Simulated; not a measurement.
Records of electronic-structure calculations.

```json
{"subject": "H2Rh: relaxing a made-up structure", "lattice_ang": [[-1.5405, 1.5405, 2.1773], [1.5405, -1.5405, 2.1773], [1.5405, 1.5405, -2.1773]], "atoms": [["Rh", 0.0, 1.0, 1.0], ["H", 0.25, 0.75, 0.5], ["H", 0.75, 0.25, 0.5]], "method": "DFT, PBE, plane-wave PAW, files of the set soft_1, scalar-relativistic, no spin, cell and ions relaxed at zero pressure; PAW set soft_1 (and 1 further level or step)", "program": "unnamed code", "settings_of_one_run": "cutoff 420 eV, 12×12×12 k-mesh, Fermi-Dirac occupations, smearing width 0.05 eV, PAW set soft 1", "cost": "2 runs, 6 s in all on 4 threads of Arm Neoverse V2, shared host (the runs of this entry)", "notes": "Bands cross the Fermi level, so it is a metal or semimetal at this level. The electron count is odd, which forces that without spin polarisation or a larger cell. The runs have no spin, and magnetism wasn’t tested.", "results": {"space_group_relaxed": "Fm-3m", "conventional_cell": "a = 4.356, b = 4.356, c = 4.356 Å; α = 90.0°, β = 90.0°, γ = 90.0°", "volume_per_atom": "6.89 Å³ (guess 6.40)"}}
```

[Logs are printed without paths, hosts, clocks, repeated set-up lines and the standing remarks that a program may print on its own settings, such as how far it seeks lower states.]

[Hosts, paths, dates, database ids (printed as entryN), source tags and the programs' standing remarks are cut or masked in the printed files.]
